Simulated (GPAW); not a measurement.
**GeSe (puckered monolayer (GeS type)): changed settings of a GW run in GPAW**

Aim: change inputs of a GW run on GeSe (puckered monolayer (GeS type)) and see what moves.

Program: GPAW 26.7.0. Level of theory: PBE and many-body steps on it, plane waves. Results are calculated unless marked as measured.

## Step 1: Set-up

The cell holds 4 atoms: 2 Ge and 2 Se. Cell: a = 4.243 Å, b = 3.979 Å, c = 13.400 Å, α = 90.0°, β = 90.0°, γ = 90.0°. Vacuum lies along c.

Structure file:

```cif
data_structure
_symmetry_space_group_name_H-M 'P 1'
_symmetry_Int_Tables_number 1
_cell_length_a 4.2429
_cell_length_b 3.9785
_cell_length_c 13.4000
_cell_angle_alpha 90.000
_cell_angle_beta 90.000
_cell_angle_gamma 90.000
_cell_volume 226.20
loop_
_atom_site_label
_atom_site_type_symbol
_atom_site_fract_x
_atom_site_fract_y
_atom_site_fract_z
_atom_site_occupancy
Ge1 Ge 0.09060 0.00000 0.59000 1
Se2 Se 0.50936 0.50000 0.59766 1
Ge3 Ge 0.59060 0.50000 0.41000 1
Se4 Se 0.00936 0.00000 0.40234 1
```

The structure was relaxed with PBE. The runs that relaxed it are not among those shown.

## Step 2: Base

This step: GPAW 26.7.0; G0W0 on PBE, plane waves, PAW.

G0W0 replaces the xc potential by the self-energy, built once from these orbitals. Only a window of levels is corrected, while the sums run over the empty bands that the input names.

Contents of run.py:

```python
import json
import numpy as np
from gpaw.mpi import world
from gpaw.response.g0w0 import G0W0

gw = G0W0('full.gpw',
    filename='gw',
    kpts=[0, 2, 8],
    bands=(8, 12),
    ecut=18,
    nbands=39,
    truncation='2D',
    integrate_gamma='sphere',
    q0_correction=True,
    frequencies={'type': 'nonlinear', 'domega0': 0.15, 'omega2': 15.0},
    eta=0.1,
    nblocksmax=True)
gw.calculate()
res = {mode: {k: v for k, v in r.items() if k != 'sigma_eskwn'}
       for mode, r in gw.all_results.items()}

if world.rank == 0:
    with open('result.json', 'w') as f:
        json.dump(res, f, default=lambda x: x.tolist())
```

On the command line:

```console
$ mpirun -n 4 gpaw python run.py
```

Numbers of over 12 decimals in the logs are rounded to 6 here.

Output:

```text
Using integrator: PointIntegrator
NonLinearFrequencyDescriptor(from 0.000 to 29.808 eV, 110 points)
Nonperiodic BCs:  [False False  True]
Using integrator: PointIntegrator
NonLinearFrequencyDescriptor(from 0.000 to 29.808 eV, 110 points)
Nonperiodic BCs:  [False False  True]
Applying analytical 2D correction to W:
    Evaluating Gamma point contribution to W on a 25x19x1 grid
  ___  _ _ _
 |   || | | |
 | | || | | |
 |__ ||_____|
 |___|

BZ k-points: Symmetries present (total): 2

  [... matrices ...]
24 k-points: 4 x 6 x 1 Monkhorst-Pack grid + [1/8,1/12,0.000000]
12 k-points in the irreducible part of the Brillouin zone
       k-points in crystal coordinates                weights
   0:     0.00000000    0.00000000    0.00000000          1/24
   1:     0.00000000    0.16666667    0.00000000          2/24
   2:     0.00000000    0.33333333    0.00000000          2/24
   3:     0.00000000    0.50000000    0.00000000          1/24
   4:     0.25000000    0.00000000    0.00000000          2/24
   5:     0.25000000    0.16666667    0.00000000          4/24
   6:     0.25000000    0.33333333    0.00000000          4/24
   7:     0.25000000    0.50000000    0.00000000          2/24
   8:     0.50000000    0.00000000    0.00000000          1/24
   9:     0.50000000    0.16666667    0.00000000          2/24
          ...
  11:     0.50000000    0.50000000    0.00000000          1/24

Distributing spins, k-points and bands (1 x 3 x 4) over 1 process
Number of blocks: 4

Quasi particle states:
k-points (IBZ indices): [0, 2, 8]
Band range: (8, 12)
  [... matrices ...]
Computational parameters:
Plane wave cut-off: 18 eV
Number of bands: 39
Coulomb cutoff: 2D
Broadening: 0.1 eV

fxc modes: GW
Kernel: RPA
Using full-frequency real axis integration
Summing all q:

Calculating screened Coulomb potential
2D Coulomb truncation
NonLinearFrequencyDescriptor(from 0.000 to 29.808 eV, 110 points)
Removing empty qpoint cache files...

Calculating chi0 body with:
    Ground state adapter containing:
    Number of spins: 1
    Number of kpoints: 24
    Number of irreducible kpoints: 12
    Number of completely occupied states: 10
    Number of partially occupied states: 10
    Occupied states memory: 4.486083984375 M / cpu

    Linear response parametrization:
    q_c: [0.0, 1.3877787807814457e-17, 0.0]
    Number of frequency points: 110
    Planewave cutoff: 18.0
    Number of bands: 39
    Number of planewaves: 41
    Broadening (eta): 0.1
    comm.size: 4
    kncomm.size: 1
    blockcomm.size: 4

    Memory estimate of potentially large arrays:
        chi0_wGG: 0.705376 M / cpu
Integrating chi0 body.

Symmetries of q_c:
    Direct symmetries (Uq -> q): 2
    Indirect symmetries (TUq -> q): 2
In total 4 allowed symmetries.

  [... matrices ...]
12 groups of equivalent kpoints. 50.0% reduction.

Integral kind: spectral function
Integrating chi0 head and wings.

Symmetries of q_c:
    Direct symmetries (Uq -> q): 2
    Indirect symmetries (TUq -> q): 2
In total 4 allowed symmetries.

  [... matrices ...]
12 groups of equivalent kpoints. 50.0% reduction.

Integral kind: spectral function wings

Calculating chi0 body with:
    Ground state adapter containing:
    Number of spins: 1
    Number of kpoints: 24
    Number of irreducible kpoints: 12
    Number of completely occupied states: 10
    Number of partially occupied states: 10
    Occupied states memory: 4.486083984375 M / cpu

[... the further q-points ...]

Results:
f:      Occupation numbers
eps:     KS-eigenvalues [eV]
vxc:     KS vxc [eV]
exx:     Exact exchange [eV]
sigma:   Self-energies [eV]
dsigma:  Self-energy derivatives
Z:       Renormalization factors
qp:      QP-energies [eV]

k-point 0 (0): (0.000, 0.000, 0.000)                GW
band       f     eps     vxc     exx   sigma  dsigma       Z      qp
                                                                   GW
   8   1.000  -2.136 -13.577 -16.027   2.583  -0.402   0.713  -2.041
   9   1.000  -1.068 -14.586 -16.621   2.239  -0.353   0.739  -0.917
  10   0.000   1.341  -9.829  -6.273  -2.311  -0.321   0.757   2.283
  11   0.000   2.550 -10.728  -6.719  -2.550  -0.325   0.754   3.651

k-point 1 (2): (0.000, 0.333, 0.000)                GW
band       f     eps     vxc     exx   sigma  dsigma       Z      qp
                                                                   GW
   8   1.000  -1.442 -13.628 -15.413   1.972  -0.360   0.735  -1.305
   9   1.000  -0.847 -14.336 -15.626   1.716  -0.339   0.747  -0.529
[...]
k-point 2 (8): (0.500, 0.000, 0.000)                GW
band       f     eps     vxc     exx   sigma  dsigma       Z      qp
                                                                   GW
[...]
9   1.000  -0.729 -13.891 -14.448   1.067  -0.317   0.759  -0.341
  10   0.000   1.291 -13.439 -10.360  -1.465  -0.317   0.759   2.517
  11   0.000   1.291 -13.439 -10.360  -1.463  -0.317   0.759   2.519
```

The job ended after 23 s (4 MPI ranks of Arm Neoverse V1, shared host; peak memory 1.6 GiB).

This step gave:

```
G0W0 gap on the points computed              : 2.623 eV
least direct G0W0 gap on the computed points : 2.811 eV
Z at the valence top                         : 0.7592
Z at the conduction bottom                   : 0.7579
starting gap on the mesh                     : 1.855 eV
k of the valence top                         : 0.5, 0, 0
k of the conduction bottom                   : 0, 0.3333, 0
```

The gap on the mesh goes from 1.85 eV to 2.62 eV, a correction of +0.77 eV.

## Step 3: Unknown kernel

This step: G0W0 with a vertex from the B3LYP kernel on PBE, plane waves, PAW.

run.py, as its differences from that of step 2:

```diff
@@ -9,4 +9,4 @@
     bands=(8, 12),
-    ecut=18,
-    nbands=39,
+    ecut=24,
+    nbands=60,
     truncation='2D',
@@ -16,3 +16,4 @@
     eta=0.1,
-    nblocksmax=True)
+    nblocksmax=True,
+    xc='B3LYP')
 gw.calculate()
```

On the command line:

```console
$ mpirun -n 4 gpaw python run.py
```

Output:

```text
Using integrator: PointIntegrator
NonLinearFrequencyDescriptor(from 0.000 to 35.789 eV, 121 points)
Nonperiodic BCs:  [False False  True]
Using integrator: PointIntegrator
NonLinearFrequencyDescriptor(from 0.000 to 35.789 eV, 121 points)
Nonperiodic BCs:  [False False  True]

--- the script ended with ---
AttributeError: 'XCFlags' object has no attribute 'xc'
```

Elapsed: 12 s, on 4 MPI ranks; peak memory 0.65 GiB.

The run stopped with an error after 12 s.

The program's words: AttributeError: 'XCFlags' object has no attribute 'xc'

The fault put into this input: unknown kernel.

## Step 4: Side by side

Times are wall times on 4 MPI ranks of Arm Neoverse V1, shared host, good to a factor of about two.

```
 run   mesh  bands  screening cutoff (eV)  DFT gap (eV)  gap on the mesh (eV)  direct (eV)  time
base  4×6×1     39                     18         1.855                 2.623        2.811  23 s
```

## Step 5: Results

| Property | Result |
| --- | --- |
| base | 2.623 eV |
| known limits | not at the basis limit; no spin-orbit coupling |

What this shows: Bands and cutoff are finite, so the gap is not at the basis limit. The miss can reach some tenths of an eV and take either sign; the mesh is an error of its own. These stock PAW sets were not made for GW; the filled d or f shell of Ge and Se lies in the frozen core, which bears on start and correction. In the G0W0 run levels were corrected at 3 k points alone, so a gap called «on the mesh» is the least over those, and an edge elsewhere would be missed. A denser mesh or path gives a starting gap of 1.19 eV: the GW mesh misses a band edge, so its gaps are not the fundamental one. Mesh or cutoff lie under what a gap needs, so these runs test behaviour and cost; their gaps are not to be quoted. The many-body steps are scalar-relativistic: spin-orbit coupling is not in them.

[Paths, hosts, dates, memory and timing lines, banners, echoed tables and standing remarks are left out of the program output.]

[Logs are printed without paths, hosts, clocks, repeated set-up lines and the standing remarks that a program may print on its own settings, such as how far it seeks lower states.]

[Runs of the session that timed out or met a known fault of the program may be left out.]

[Hosts, paths, dates, database ids (printed as entryN), source tags and the programs' standing remarks are cut or masked in the printed files.]
